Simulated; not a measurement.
# Which metal contacts In2Te2? The Schottky-Mott estimate

If a metal and one layer of In2Te2 lined up by their vacuum levels alone, the barrier for electrons would be the work function less the affinity, and that for holes the ionisation energy less the work function. What does that give for common contact metals?

How it was computed: unnamed code, plane waves with PAW datasets (the program's set soft_2), PBE. Layers: cell and atoms relaxed with a dispersion term, band edges read against the vacuum level. Here the gap is 1.62 eV, the ionisation energy 5.46 eV and the affinity 3.84 eV. Metals: relaxed slabs of 7 layers at the tabulated experimental lattice constant, Fermi-Dirac smearing of 0.1 eV, Ni with spin. Labels allow 0.1 eV either way.

The runs side by side:

```tsv
metal	work function (eV)	barrier for electrons (eV)	barrier for holes (eV)	by the rule
Sc(0001)	3.59	−0.25	1.87	no barrier for electrons
Al(111)	4.03	0.19	1.43	favours electrons
Hf(0001)	4.33	0.49	1.13	favours electrons
Ti(0001)	4.37	0.53	1.09	favours electrons
Ag(111)	4.49	0.65	0.97	favours electrons
Mo(110)	4.56	0.72	0.90	mid-gap
Cu(111)	4.82	0.98	0.64	favours holes
W(110)	4.84	1.00	0.62	favours holes
Ru(0001)	5.01	1.17	0.45	favours holes
Ni(111)	5.06	1.22	0.40	favours holes
Pd(111)	5.24	1.40	0.22	favours holes
Au(111)	5.27	1.43	0.19	favours holes
Pt(111)	5.71	1.87	−0.25	no barrier for holes
```

**Answer.** By the rule the Fermi level lies over the conduction edge for 1, inside the gap for 11 and under the valence edge for 1 of the 13 metals. The middle of the gap lies 4.65 eV under the vacuum level: metals with a smaller work function favour electrons, those with a larger one holes. Worked for Cu(111): 4.82 − 3.84 = 0.98 eV and 5.46 − 4.82 = 0.64 eV, which add up to the gap, 1.62 eV.

**Limits.** This is the limit without any interaction. A real contact lowers the metal's work function by compressing its electron tail, moves charge and can pin the Fermi level, so barriers at bonded contacts depend far less on the metal; van der Waals contacts come nearer to the rule. The layer is built from a prototype, and its stability was not tested. PBE gaps usually lie under quasiparticle gaps, which makes the two barriers together too small, and a missing barrier can be an artefact of that. Spin-orbit coupling is left out; in such layers it splits the valence bands and can move the edges by a tenth of an eV or more. The table is a selection: not every member that was run is listed.

Wall times in the study that this comes from, which may hold more runs than are used here, on shared hosts:

| run | level | formula | atoms | k-mesh | cutoff | hardware | runs | wall time |
| --- | --- | --- | --- | --- | --- | --- | --- | --- |
| cell relaxation | PBE-D3(BJ) | InTe | 4 | 12×12×1 | 420 eV | 2 threads of Arm Neoverse V1 | 1 | 3 min |
| SCF, bands and DOS | PBE-D3(BJ) | InTe | 4 | 12×12×1 | 420 eV | 2 threads of Arm Neoverse V1 | 1 | 30 s |
| SCF and bands | PBE-D3(BJ) | InTe | 4 | 12×12×1 | 420 eV | 2 threads of Arm Neoverse V1 | 2 | 31 s each |
| SCF | PBE | Sc | 7 | 14×14×1 | 420 eV to 1350 eV | 2 threads of Intel Xeon 6975P-C (Granite Rapids) | 3 | 40 s to 3.2 min each |
| SCF | LDA | Sc | 7 | 14×14×1 | 420 eV to 1061.2 eV | 2 threads of Intel Xeon 6975P-C (Granite Rapids) | 2 | 42 s to 3.1 min each |
| SCF | PBEsol | Sc | 7 | 14×14×1 | 420 eV | 2 threads of Intel Xeon 6975P-C (Granite Rapids) | 1 | 42 s |
| SCF | RPBE | Sc | 7 | 14×14×1 | 420 eV | 2 threads of Intel Xeon 6975P-C (Granite Rapids) | 1 | 43 s |
| SCF | r2SCAN | Sc | 7 | 14×14×1 | 500 eV | 2 threads of Intel Xeon 6975P-C (Granite Rapids) | 1 | 67 s |
| relaxation of atoms | PBE | Sc | 7 | 14×14×1 | 420 eV | 2 threads of Intel Xeon 6975P-C (Granite Rapids) | 1 | 50 s |
| SCF | PBE | Al | 7 | 16×16×1 | 420 eV to 570 eV | 2 threads of Arm Neoverse V2 | 3 | 8.6 to 12 s each |
| SCF | LDA | Al | 7 | 16×16×1 | 420 eV to 598.7 eV | 2 threads of Arm Neoverse V2 | 2 | 8.1 to 12 s each |
| SCF | PBEsol | Al | 7 | 16×16×1 | 420 eV | 2 threads of Arm Neoverse V2 | 1 | 7.6 s |
| SCF | RPBE | Al | 7 | 16×16×1 | 420 eV | 2 threads of Arm Neoverse V2 | 1 | 7.6 s |
| SCF | r2SCAN | Al | 7 | 16×16×1 | 500 eV | 2 threads of Arm Neoverse V2 | 1 | 16 s |
| relaxation of atoms | PBE | Al | 7 | 16×16×1 | 420 eV | 2 threads of Arm Neoverse V2 | 1 | 13 s |
| SCF | PBE | Hf | 7 | 15×15×1 | 420 eV to 1230 eV | 4 threads of Intel Xeon 6975P-C (Granite Rapids) | 3 | 51 s to 2.9 min each |
| SCF | LDA | Hf | 7 | 15×15×1 | 420 eV to 789.1 eV | 4 threads of Intel Xeon 6975P-C (Granite Rapids) | 2 | 45 to 48 s each |
| SCF | PBEsol | Hf | 7 | 15×15×1 | 420 eV | 4 threads of Intel Xeon 6975P-C (Granite Rapids) | 1 | 49 s |
| SCF | RPBE | Hf | 7 | 15×15×1 | 420 eV | 4 threads of Intel Xeon 6975P-C (Granite Rapids) | 1 | 49 s |
| SCF | r2SCAN | Hf | 7 | 15×15×1 | 500 eV | 4 threads of Intel Xeon 6975P-C (Granite Rapids) | 1 | 85 s |
| relaxation of atoms | PBE | Hf | 7 | 15×15×1 | 420 eV | 4 threads of Intel Xeon 6975P-C (Granite Rapids) | 1 | 2.8 min |
| SCF | PBE, spin-orbit | Hf | 7 | 15×15×1 | 420 eV | 4 threads of Intel Xeon 6975P-C (Granite Rapids) | 1 | 5.3 min |
| SCF | PBE | Ti | 7 | 16×16×1 | 420 eV to 1230 eV | 2 threads of Arm Neoverse N1 | 3 | 63 s to 7.6 min each |
| SCF | LDA | Ti | 7 | 16×16×1 | 420 eV to 1142.9 eV | 2 threads of Arm Neoverse N1 | 2 | 63 s to 6.5 min each |
| SCF | PBEsol | Ti | 7 | 16×16×1 | 420 eV | 2 threads of Arm Neoverse N1 | 1 | 62 s |
| SCF | RPBE | Ti | 7 | 16×16×1 | 420 eV | 2 threads of Arm Neoverse N1 | 1 | 60 s |
| SCF | r2SCAN | Ti | 7 | 16×16×1 | 500 eV | 2 threads of Arm Neoverse N1 | 1 | 2.1 min |
| relaxation of atoms | PBE | Ti | 7 | 16×16×1 | 420 eV | 2 threads of Arm Neoverse N1 | 1 | 3.1 min |
| SCF | PBE | various | 7 | 16×16×1 to 18×18×1 | 420 eV to 1800 eV | 4 threads of Arm Neoverse N1 | 24 | 37 s to 23 min each |
| SCF | LDA | various | 7 | 16×16×1 to 18×18×1 | 420 eV to 1251.7 eV | 4 threads of Arm Neoverse N1 | 16 | 36 s to 5.9 min each |
| SCF | PBEsol | various | 7 | 16×16×1 to 18×18×1 | 420 eV | 4 threads of Arm Neoverse N1 | 8 | 37 s to 1.7 min each |
| SCF | RPBE | various | 7 | 16×16×1 to 18×18×1 | 420 eV | 4 threads of Arm Neoverse N1 | 8 | 36 s to 1.7 min each |
| SCF | r2SCAN | various | 7 | 16×16×1 to 18×18×1 | 500 eV | 4 threads of Arm Neoverse N1 | 8 | 73 s to 3.1 min each |
| relaxation of atoms | PBE | various | 7 | 16×16×1 to 18×18×1 | 420 eV | 4 threads of Arm Neoverse N1 | 8 | 82 s to 4.4 min each |
| SCF | PBE, spin-orbit | various | 7 | 16×16×1 to 17×17×1 | 420 eV | 4 threads of Arm Neoverse N1 | 7 | 4.8 to 13 min each |
| SCF | PBE, spin-polarised | Ni | 7 | 19×19×1 | 420 eV to 1400 eV | 4 threads of Arm Neoverse N1 | 2 | 2.9 to 15 min each |
| SCF | LDA, spin-polarised | Ni | 7 | 19×19×1 | 420 eV to 1333.4 eV | 4 threads of Arm Neoverse N1 | 2 | 3.7 to 14 min each |
| SCF | PBEsol, spin-polarised | Ni | 7 | 19×19×1 | 420 eV | 4 threads of Arm Neoverse N1 | 1 | 2.9 min |
| SCF | RPBE, spin-polarised | Ni | 7 | 19×19×1 | 420 eV | 4 threads of Arm Neoverse N1 | 1 | 2.8 min |
| SCF | r2SCAN, spin-polarised | Ni | 7 | 19×19×1 | 500 eV | 4 threads of Arm Neoverse N1 | 1 | 34 min |
| relaxation of atoms | PBE, spin-polarised | Ni | 7 | 19×19×1 | 420 eV | 4 threads of Arm Neoverse N1 | 1 | 4.9 min |

[Logs are printed without paths, hosts, clocks, repeated set-up lines and the standing remarks that a program may print on its own settings, such as how far it seeks lower states.]
